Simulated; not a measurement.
# Liquid aqueous KCl at 333 K (171 atoms): cost and accuracy of settings, part 3 of 3

One fixed geometry of liquid aqueous KCl at 333 K (171 atoms) is solved on a ladder of settings. A setting counts as converged where the r.m.s. difference of forces stays under 1 % of the r.m.s. force.

Kohn-Sham DFT, PBE, PAW (set soft_2), plane waves.

The cell: 53 O, 106 H, 6 K and 6 Cl. The network of contacts between molecules at the start is that of the classical potential that made the cell. The functional has no dispersion term. Only the Γ point is sampled in the main run, in a cell whose shortest periodic width is 12 Å.

So far. Step 8 (Support functions low): Forces differ from the reference by 12 meV/Å r.m.s., 2.3 % of their size, over a tolerance of 1 %; the energy by -5.4 meV/atom and the pressure by -0.066 GPa. It took 82 s and 11 cycles; the reference's time can't be set against it, since the two runs asked for unlike analyses. Step 9 (With scf.n_extra_bands = 16): Forces differ from the reference by 0.019 meV/Å r.m.s., 0.0035 % of their size, well within a tolerance of 1 %.

### 11. What the reference run shows

With the settings judged, the reference run is read for its physics.

Length of the force by element:

```tsv
element	coordination	atoms	mean length of the force (eV/Å)	spread	least	most
Cl	all	6	0.436	0.134	0.244	0.613
H	all	106	0.985	0.271	0.391	1.59
K	all	6	0.310	0.155	0.140	0.629
O	all	53	0.692	0.292	0.129	1.36
```

Löwdin charges by element (they lack the spilled electrons, 0.029 e an atom on average):

```tsv
element	coordination	atoms	mean charge (e)	spread	least	most
Cl	all	6	-0.565	0.0389	-0.635	-0.507
H	all	106	0.382	0.0134	0.345	0.418
K	all	6	0.837	0.0069	0.831	0.850
O	all	53	-0.701	0.032	-0.785	-0.619
```

Density of states as counts of states in windows of 1 eV (from the Fermi level), total and the larger projections:

```tsv
from (eV)	to (eV)	total	O p	H s	Cl p
-10	-9	0.0	0.0	0.0	0.0
-9	-8	6.1	4.2	1.8	0.0
-8	-7	53.9	36.7	15.8	0.3
-7	-6	45.3	31.1	13.1	0.3
-6	-5	0.9	0.6	0.2	0.0
-5	-4	24.1	18.6	2.4	0.3
-4	-3	46.3	36.5	3.4	1.2
-3	-2	44.3	38.3	1.6	1.1
-2	-1	81.8	64.0	0.6	15.7
-1	0	50.4	34.6	0.3	14.9
0	1	0.9	0.8	0.0	0.0
1	3	0.0	0.0	0.0	0.0
3	4	2.0	0.1	0.9	0.0
4	5	4.3	0.4	2.3	0.1
```

With fixed occupations the program's Fermi level is the highest filled level; weight inside the gap is the broadening of levels at its edges.

Between -26 and -10 eV lie 154 more states.

The levels nearest the highest filled one (over half full), pooled over k-points and spins:

```tsv
level less the highest filled one (eV)	occupation
-0.520	2
-0.507	2
-0.220	2
-0.175	2
-0.104	2
0	2
3.81	0
4.93	0
5.00	0
5.06	0
5.16	0
5.29	0
```

Valence density in the ac plane at fractional y = 0.111, with atoms of H and O and K and Cl within 0.2 Å of it. It is the smooth field of the valence electrons, not physical close to the nuclei.

Ten steps, logarithmic in the rise over the least value, from '0' (0.0 e/Å³) to '9' (6.2 e/Å³), each cell a mean:
```
76675310000000000000000000000000135
67765311100001233210000000000000124
45543112211012466531000000000000013
12111012221012566531001123321100011
00000001111001344320012456653210011
00000001232100011100013576665210000
00000124675310001222113576665210000
00001246998521024555432356543100000
01111357898521136887652222221000000
01111123454310125776431000000000000
00100001111122222333110000000000000
00000000002466642110000000000000000
11000000013688863100000000000000001
53100000013688863100001123210000135
75210000001456531000013566531000247
75310011100112111000125898631001256
43210111110000123321125798531001234
21100111100000245543112454310123322
00000122100001245542100111001246642
00001233210001234321000000002478752
10001233210001222210000000002477653
11111233210011222100000000001244543
34432111100001111000000000000011222
66664210000000000000000000000000124
```
Columns run along a (12.5 Å), rows up along c (12.5 Å). Atoms in or near the plane, at fractional coordinates: H at (0.99, 0.40), H at (0.91, 0.22), O at (0.26, 0.66), H at (0.59, 0.64), K at (0.38, 0.45), Cl at (0.73, 0.75).

ELF in the ac plane at fractional y = 0.111, with atoms of H and O and K and Cl within 0.2 Å of it. It is the smooth field of the valence electrons, not physical close to the nuclei.

Values, 13 rows by 16 columns, each cell a mean:
```
0.75 0.79 0.51 0.07 0.02 0.01 0.10 0.25 0.12 0.00 0.00 0.01 0.00 0.00 0.09 0.71
0.62 0.63 0.15 0.23 0.24 0.05 0.62 0.85 0.56 0.03 0.24 0.41 0.23 0.03 0.02 0.25
0.05 0.04 0.02 0.15 0.16 0.03 0.38 0.58 0.25 0.10 0.71 0.82 0.79 0.31 0.03 0.09
0.02 0.01 0.13 0.46 0.64 0.32 0.03 0.27 0.32 0.15 0.66 0.73 0.80 0.52 0.04 0.07
0.21 0.22 0.42 0.79 0.68 0.61 0.13 0.81 0.79 0.82 0.31 0.63 0.60 0.27 0.01 0.03
0.24 0.31 0.08 0.28 0.40 0.20 0.14 0.50 0.74 0.47 0.09 0.04 0.04 0.01 0.00 0.03
0.09 0.02 0.00 0.01 0.21 0.77 0.80 0.37 0.09 0.05 0.02 0.05 0.04 0.00 0.01 0.11
0.75 0.12 0.03 0.07 0.20 0.78 0.81 0.46 0.01 0.15 0.49 0.65 0.74 0.09 0.09 0.75
0.70 0.23 0.12 0.40 0.17 0.12 0.18 0.23 0.12 0.21 0.77 0.65 0.59 0.07 0.15 0.72
0.28 0.06 0.08 0.17 0.14 0.02 0.38 0.80 0.52 0.14 0.34 0.59 0.28 0.11 0.47 0.30
0.03 0.03 0.48 0.43 0.05 0.01 0.12 0.42 0.41 0.08 0.01 0.03 0.11 0.64 0.83 0.48
0.12 0.08 0.25 0.57 0.22 0.09 0.35 0.23 0.03 0.00 0.01 0.01 0.12 0.63 0.73 0.61
0.76 0.70 0.24 0.11 0.05 0.06 0.27 0.20 0.02 0.00 0.02 0.01 0.01 0.05 0.12 0.38
```
Columns run along a (12.5 Å), rows up along c (12.5 Å). Atoms in or near the plane, at fractional coordinates: H at (0.99, 0.40), H at (0.91, 0.22), O at (0.26, 0.66), H at (0.59, 0.64), K at (0.38, 0.45), Cl at (0.73, 0.75).

Mean Löwdin charges: Cl -0.56, H +0.38, K +0.84, O -0.70 e (they miss 0.96 % of the electrons, so they add up to more than the cell's charge). The largest share in the top eV of filled states is O p (70 % of the projected weight), and in the lowest eV of empty states H s (53 % of the projected weight).

### 12. Structure statistics

Bonds and neighbours are counted at the geometry of the runs.

Density 1.20 g/cm³, 11.37 Å³ an atom.

Pair distribution functions g(r), in bins of 0.2 Å:

```tsv
r (Å)	total	H-H	H-O	H-Cl	H-K	O-O	O-Cl
0.90	3.28	0.00	8.55	0.00	0.00	0.00	0.00
1.10	2.37	0.00	6.15	0.00	0.00	0.00	0.00
1.30	0.00	0.00	0.00	0.00	0.00	0.00	0.00
1.50	0.00	0.00	0.00	0.00	0.00	0.00	0.00
1.70	1.49	2.81	1.08	0.00	0.00	0.00	0.00
1.90	0.53	0.34	0.94	0.97	0.00	0.00	0.00
2.10	0.58	0.81	0.41	2.43	0.00	0.00	0.00
2.30	0.66	1.34	0.11	2.33	0.00	0.00	0.00
2.50	0.53	0.91	0.26	1.14	0.00	0.08	0.00
2.70	0.78	0.85	0.36	0.52	0.33	2.26	0.00
2.90	1.02	0.79	0.89	0.14	1.62	1.91	1.12
3.10	1.13	0.83	1.42	0.37	1.50	0.85	2.54
3.30	1.16	0.88	1.39	0.33	2.11	1.07	2.25
3.50	1.21	1.00	1.35	1.48	1.41	1.35	1.41
3.70	1.05	1.12	1.01	1.45	1.59	0.80	0.54
3.90	1.25	1.41	1.19	1.12	1.61	1.12	0.79
4.10	1.01	1.04	0.99	1.45	0.94	1.04	0.43
4.30	1.01	0.86	1.07	1.12	0.59	1.22	1.83
4.50	0.97	1.01	0.94	1.14	0.90	0.84	1.67
4.70	0.91	0.94	0.87	0.66	1.09	1.07	0.66
4.90	0.99	1.00	1.00	1.11	0.76	0.76	1.42
5.10	0.94	1.00	0.86	1.03	1.08	0.85	1.12
5.30	1.01	0.97	0.96	1.12	1.17	1.12	1.04
5.50	0.98	0.89	1.08	1.04	0.89	0.85	0.96
5.70	1.01	1.03	0.97	0.86	1.39	0.95	0.90
5.90	0.94	0.98	0.92	0.73	1.09	0.93	0.77
6.10	0.98	0.98	0.92	1.11	1.14	1.07	1.11
```

Bonds by pair of elements; cutoffs follow the first minimum of g(r), held within bounds set by covalent radii, and pairs that aren't listed don't count as bonded:

```tsv
pair A-B	cutoff (Å)	bonds	mean length (Å)	spread (Å)	shortest (Å)	B about A	A about B
H-O	1.21	106	1	0	1	1	2
O-K	3.27	31	2.88	0.162	2.58	0.585	5.17
Cl-K	3.62	5	3.15	0.073	3.03	0.833	0.833
```

The cutoff for O-K falls short of the minimum of g(r), so counts run low and odd coordinations can be artefacts.

How many atoms have how many bonded neighbours:

```tsv
element	mean	0	1	2	3	4	5	6	7
Cl	0.833	2	3	1	0	0	0	0	0
H	1	0	106	0	0	0	0	0	0
K	6	0	0	0	0	0	1	4	1
O	2.58	0	0	25	25	3	0	0	0
```

Bond angles (no mean is given where the spread exceeds 20°):

```tsv
angle	count	mean (°)	spread (°)
O-K-O	68	-	-
H-O-K	62	-	-
H-O-H	53	110	0
Cl-K-O	22	-	-
K-O-K	3	140	17
```

Hydrogen bonds between water molecules (O–O under 3.5 Å, H–O···O angle under 30°):

```tsv
hydrogen bonds to other water	molecules
0	2
1	9
2	17
3	16
4	7
5	1
6	1
```

First shells of the ions:

```tsv
ion	count	shell	mean number
K	6	water O within 3.6 A	6.17
```

Bond length by coordination (bonds to H left out):

```tsv
element	coordination	atoms	mean bond length (Å)
Cl	1	3	3.14
Cl	2	1	3.17
K	5	1	2.83
K	6	4	2.96
K	7	1	2.84
O	3	25	2.87
O	4	3	2.95
```

The 53 water molecules hold 2.45 hydrogen bonds each to other water on average, with a mean O–O distance of 2.85 Å. Ion shells in this frame: K 6.2 (water O within 3.6 Å).

A closer look about H15, picked at random: 10 atoms, nearest first, numbered in the order of the input, with positions taken from that point.

```tsv
atom	x	y	z	distance (Å)	bonds	Löwdin charge (e)	Fx	Fy	Fz (eV/Å)
H15	0.00	0.00	0.00	0.00	1	0.42	1.18	0.72	0.54
O13	0.65	0.71	0.28	1.00	2	-0.66	0.35	-0.84	-0.92
H14	1.58	0.35	0.21	1.63	1	0.41	-1.40	-0.17	-0.06
H96	0.92	1.65	1.58	2.46	1	0.38	-0.64	0.26	0.75
H131	-1.21	-0.55	2.55	2.88	1	0.40	-0.68	0.44	-0.14
O130	-2.16	-0.58	2.26	3.18	3	-0.70	0.27	0.26	0.37
H132	-2.46	0.35	2.04	3.22	1	0.40	0.93	-0.64	0.24
O94	1.12	2.06	2.47	3.41	3	-0.74	-0.27	0.98	0.42
H98	-2.57	-1.88	1.22	3.41	1	0.37	-0.82	0.41	-0.45
H134	-1.54	2.80	1.22	3.42	1	0.38	-0.21	0.18	0.70
```

The column of bonds counts only the pairs H-O within 1.21 Å, O-K within 3.27 Å, Cl-K within 3.62 Å; other neighbours, such as metal atoms beside each other in a compound, aren't counted, and periodic images can show an atom twice.

### 13. What came out

| Property | Result |
| --- | --- |
| free energy per atom | -277.7932 eV/atom |
| pressure | -1.545 GPa |
| r.m.s. force component | 0.527 eV/Å |
| gap (highest filled to lowest empty level) | 3.813 eV |
| wall time of the 8 DFT runs | 10 min |

What this shows: Tightening the reference moves its forces by 1.6 % with a cutoff of 600 eV and 0.13 % with the k-mesh 2×2×2, so it isn't converged in the basis. Of the other numerical variants, scf.n_extra_bands = 16 (0.0035 %) stays within 1 % of the reference; support functions low (2.3 %) lies over 1 %. Among the changes of functional, dispersion, potentials or spin set against this reference, functional RPBE moves the forces most, by 62 meV/Å r.m.s. (12 %). At 171 atoms the run with support functions low takes roughly 3.5 times the time of plane waves (whose run also made extra analyses, so the like-for-like ratio is larger), in 11 SCF cycles against 9. Differences between support functions and plane waves include what basis error the plane-wave run still has.

Between filled and empty levels lie 3.81 eV (at Γ alone); a semilocal functional tends to put such gaps too low. In a disordered cell it changes from sample to sample and from frame to frame. The 53 water molecules hold 2.45 hydrogen bonds each to other water on average, with a mean O–O distance of 2.85 Å.

**Limits.** The force components of 0.53 eV/Å r.m.s. hold both thermal displacement and the mismatch between the potential that made the cell and DFT, above all in bond lengths inside molecules. The pressure of -1.5 GPa is that of one thermal frame, in which the classical model's bond lengths enter as well as the volume, without the kinetic term and with the strain of bonds inside molecules.

Wall times in the study that this comes from, which may hold more runs than are used here (SCF and DOS, K6H106Cl6O53, 171 atoms), all on 8 threads of Arm Neoverse V1, shared host:

| level | k-mesh | cutoff | runs | wall time |
| --- | --- | --- | --- | --- |
| PBE | 1×1×1 | 420 eV | 2 | 14 to 24 s each |
| PBE | 1×1×1 | 1380 eV | 1 | 3.3 min |
| PBE | 2×2×2 | 420 eV | 1 | 3.6 min |
| RPBE | 1×1×1 | 420 eV | 1 | 19 s |
| – | 1×1×1 | 420 eV | 1 | 27 s |
| PBE | 1×1×1 | 600 eV | 1 | 29 s |
| PBE, low-accuracy support functions | 1×1×1 | 420 eV | 1 | 82 s |

[Logs are printed without paths, hosts, clocks, repeated set-up lines and the standing remarks that a program may print on its own settings, such as how far it seeks lower states.]

[Hosts, paths, dates, database ids (printed as entryN), source tags and the programs' standing remarks are cut or masked in the printed files.]
